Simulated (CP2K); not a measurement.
# Near-edge X-ray absorption of methanesulfonic acid by TDDFT, part 2 of 2

Wanted: line positions and strengths at the C K edge of methanesulfonic acid.

CP2K 2026.2; core excitations of methanesulfonic acid by linear-response TDDFT with core-valence separation.

So far. Step 4 (GW2X correction, C K edge): Against PBEh(45%) in aug-cc-pVDZ, the leading line moves by +6.22 eV, to 290.75 eV. Step 5 (Another functional, C K edge): Against PBEh(45%) in aug-cc-pVDZ, the leading line moves by +2.05 eV, to 286.58 eV; the strength of C1's goes from 0.0475 to 0.0517. The next line of C1 over the strength cut lies 0.43 eV higher, against 0.98.

**6. Another basis, C K edge**

Level of this step: core excitations by linear-response TDDFT with core-valence separation, all-electron GAPW, PBEh(45%) (CP2K).

Changed: basis from aug-cc-pVDZ to pc-1.

run.inp

```
&GLOBAL
  PROJECT mol
  RUN_TYPE ENERGY
  PRINT_LEVEL LOW
  PREFERRED_DIAG_LIBRARY SCALAPACK
&END GLOBAL
&FORCE_EVAL
  &DFT
    BASIS_SET_FILE_NAME EMSL_BASIS_SETS
    POTENTIAL_FILE_NAME POTENTIAL
    AUTO_BASIS RI_XAS MEDIUM
    CHARGE 0
    &MGRID
      CUTOFF 300
      REL_CUTOFF 50
      NGRIDS 5
    &END MGRID
    &QS
      METHOD GAPW
    &END QS
    &POISSON
      PERIODIC NONE
      PSOLVER WAVELET
    &END POISSON
    &SCF
      SCF_GUESS ATOMIC
      EPS_SCF 1.0E-07
      MAX_SCF 60
    &END SCF
    &XC
      &XC_FUNCTIONAL
        &HYB_GGA_XC_PBEH
          _BETA 0.45
        &END HYB_GGA_XC_PBEH
      &END XC_FUNCTIONAL
      &HF
        FRACTION 0.45
        &MEMORY
          MAX_MEMORY 3600
        &END MEMORY
      &END HF
    &END XC
    &XAS_TDP
      &DONOR_STATES
        DEFINE_EXCITED BY_INDEX
        ATOM_LIST 1
        STATE_TYPES 1s
        N_SEARCH 9
        LOCALIZE
      &END DONOR_STATES
      TAMM_DANCOFF T
      N_EXCITED 30
      GRID C 150 200
      &KERNEL
        RI_REGION 3
        &XC_FUNCTIONAL
          &HYB_GGA_XC_PBEH
            _BETA 0.45
          &END HYB_GGA_XC_PBEH
        &END XC_FUNCTIONAL
        &EXACT_EXCHANGE
          FRACTION 0.45
        &END EXACT_EXCHANGE
      &END KERNEL
    &END XAS_TDP
    &LOCALIZE
    &END LOCALIZE
  &END DFT
  &SUBSYS
    &CELL
      ABC 12 12 12
      PERIODIC NONE
    &END CELL
    &TOPOLOGY
      &CENTER_COORDINATES
      &END CENTER_COORDINATES
    &END TOPOLOGY
    &COORD
      C     1.113741   -0.039577   -0.101404
      S    -0.578796    0.453008    0.160758
      O    -1.373681   -0.711862   -0.648086
      O    -0.820030    1.677823   -0.553162
      O    -0.912222    0.302480    1.559749
      H     1.278807   -1.016076    0.365647
      H     1.742341    0.723787    0.371774
      H     1.303161   -0.076948   -1.179397
      H    -1.753321   -1.312636    0.024120
    &END COORD
    &KIND C
      BASIS_SET pc-1
      POTENTIAL ALL
    &END KIND
    &KIND S
      BASIS_SET pc-1
      POTENTIAL ALL
    &END KIND
    &KIND O
      BASIS_SET pc-1
      POTENTIAL ALL
    &END KIND
    &KIND H
      BASIS_SET pc-1
      POTENTIAL ALL
    &END KIND
  &END SUBSYS
&END FORCE_EVAL
```

The run is started by

```bash
OMP_NUM_THREADS=2 cp2k.psmp -i run.inp -o run.out
```

Numbers of over 12 decimals in the logs are rounded to 6 here.

The log of the run:

```text
 [... SCF ...]
 Total energy:                                              -663.857087
 [...]
  # Start of calculations for donor state of type 1s for atom   1 of kind C
    The following localized MO(s) have been associated with the donor state(s)
    based on the overlap with the components of a minimal STO basis:
                                             Spin   MO index     overlap(sum)
                                                1          5          0.99886
    The next best overlap for spin 1 is 0.00000 for MO with index    1
    Mulliken population analysis retricted to the associated MO(s) yields:
                                                  Spin  MO index     charge
                                                     1         5      0.999
    Calculations done:
    First singlet XAS excitation energy (eV):                284.264022
  !===========================================================================!
  !     End of TDDFPT driven X-rays absorption spectroscopy calculations      !
  !===========================================================================!
 ENERGY| Total FORCE_EVAL ( QS ) energy [hartree]           -663.857087
```

The job ended after 31 s (2 threads of Arm Neoverse V2, shared host; peak memory 1.1 GiB).

Against PBEh(45%) in aug-cc-pVDZ, the leading line moves by -0.27 eV, to 284.26 eV; the strength of C1's goes from 0.0475 to 0.0535.

```tsv
atom	energy (eV)	states	strength, one atom
C1 (bonded to S and 3 H)	284.26	1	0.0535
	285.20	1	0.0027
	285.45	1	0.0250
	285.60	1	0.0331
```

**7. A changed run, C K edge**

In this try the input is made faulty on purpose, to show what that does.

run.inp

```
&GLOBAL
  PROJECT mol
  RUN_TYPE ENERGY
  PRINT_LEVEL LOW
  PREFERRED_DIAG_LIBRARY SCALAPACK
&END GLOBAL
&FORCE_EVAL
  &DFT
    BASIS_SET_FILE_NAME EMSL_BASIS_SETS
    POTENTIAL_FILE_NAME POTENTIAL
    AUTO_BASIS RI_XAS MEDIUM
    CHARGE 0
    &MGRID
      CUTOFF 300
      REL_CUTOFF 50
      NGRIDS 5
    &END MGRID
    &QS
      METHOD GAPW
    &END QS
    &POISSON
      PERIODIC NONE
      PSOLVER WAVELET
    &END POISSON
    &SCF
      SCF_GUESS RESTART
      EPS_SCF 1.0E-07
      MAX_SCF 60
    &END SCF
    &XC
      &XC_FUNCTIONAL
        &HYB_GGA_XC_PBEH
          _BETA 0.45
        &END HYB_GGA_XC_PBEH
      &END XC_FUNCTIONAL
      &HF
        FRACTION 0.45
        &MEMORY
          MAX_MEMORY 3600
        &END MEMORY
      &END HF
    &END XC
    &XAS_TDP
      &DONOR_STATES
        DEFINE_EXCITED BY_INDEX
        ATOM_LIST 1
        STATE_TYPES 1s
        N_SEARCH 9
        LOCALIZE
      &END DONOR_STATES
      TAMM_DANCOFF T
      N_EXCITED 2
      GRID C 150 200
      &KERNEL
        RI_REGION 3
        &XC_FUNCTIONAL
          &HYB_GGA_XC_PBEH
            _BETA 0.45
          &END HYB_GGA_XC_PBEH
        &END XC_FUNCTIONAL
        &EXACT_EXCHANGE
          FRACTION 0.45
        &END EXACT_EXCHANGE
      &END KERNEL
    &END XAS_TDP
    &LOCALIZE
    &END LOCALIZE
  &END DFT
  &SUBSYS
    &CELL
      ABC 12 12 12
      PERIODIC NONE
    &END CELL
    &TOPOLOGY
      &CENTER_COORDINATES
      &END CENTER_COORDINATES
    &END TOPOLOGY
    &COORD
      C     1.113741   -0.039577   -0.101404
      S    -0.578796    0.453008    0.160758
      O    -1.373681   -0.711862   -0.648086
      O    -0.820030    1.677823   -0.553162
      O    -0.912222    0.302480    1.559749
      H     1.278807   -1.016076    0.365647
      H     1.742341    0.723787    0.371774
      H     1.303161   -0.076948   -1.179397
      H    -1.753321   -1.312636    0.024120
    &END COORD
    &KIND C
      BASIS_SET aug-cc-pVDZ
      POTENTIAL ALL
    &END KIND
    &KIND S
      BASIS_SET aug-cc-pVDZ
      POTENTIAL ALL
    &END KIND
    &KIND O
      BASIS_SET aug-cc-pVDZ
      POTENTIAL ALL
    &END KIND
    &KIND H
      BASIS_SET aug-cc-pVDZ
      POTENTIAL ALL
    &END KIND
  &END SUBSYS
&END FORCE_EVAL
```

The log of the run:

```text
 [... SCF ...]
 Total energy:                                              -663.965881
 [...]
  # Start of calculations for donor state of type 1s for atom   1 of kind C
    The following localized MO(s) have been associated with the donor state(s)
    based on the overlap with the components of a minimal STO basis:
                                             Spin   MO index     overlap(sum)
                                                1          5          0.99270
    The next best overlap for spin 1 is 0.00000 for MO with index    1
    Mulliken population analysis retricted to the associated MO(s) yields:
                                                  Spin  MO index     charge
                                                     1         5      0.993
    Calculations done:
    First singlet XAS excitation energy (eV):                284.528860
  !===========================================================================!
  !     End of TDDFPT driven X-rays absorption spectroscopy calculations      !
  !===========================================================================!
 ENERGY| Total FORCE_EVAL ( QS ) energy [hartree]           -663.965881
```

Run time: 16 s. Hardware: 2 threads; peak memory 1.5 GiB; 27 s of CPU time.

The input has a fault: far too few excited states. Against PBEh(45%) in aug-cc-pVDZ, the leading lines stay where they were.

```tsv
atom	energy (eV)	states	strength, one atom
C1 (bonded to S and 3 H)	284.53	1	0.0475
```

**8. The C K edge level by level**

```tsv
level	exact exchange (%)	C1 (eV)
PBEh(45%)	45	284.53
BHandHLYP	50	286.58
PBEh(45%) + GW2X	45	290.75
```

Leading lines.

**9. Results**

```
C 1s ionisation energy, PBEh(45%) + GW2X  : C1 293.70 eV
C K edge, leading lines, PBEh(45%) + GW2X : C1 290.75 eV
```

**Reading.** At the C K edge the leading line of C1 moves from 284.5 eV (PBEh(45%)) to 286.6 eV (BHandHLYP); with GW2X it lies at 290.8 eV (PBEh(45%)). Lines are vertical, at one geometry, with no vibrational structure. GW2X ionisation energies and lines can be off by 1 to 2 eV either way, and a good line position may hide errors that cancel. These values hold no scalar relativity, about 0.1 eV for C 1s. Rydberg lines, and the discretised continuum above threshold, depend on the basis and the box.

[Banner, clock and machine lines of the logs are left out without a mark of their own.]

[Logs are printed without paths, hosts, clocks, repeated set-up lines and the standing remarks that a program may print on its own settings, such as how far it seeks lower states.]

[Hosts, paths, dates, database ids (printed as entryN), source tags and the programs' standing remarks are cut or masked in the printed files.]
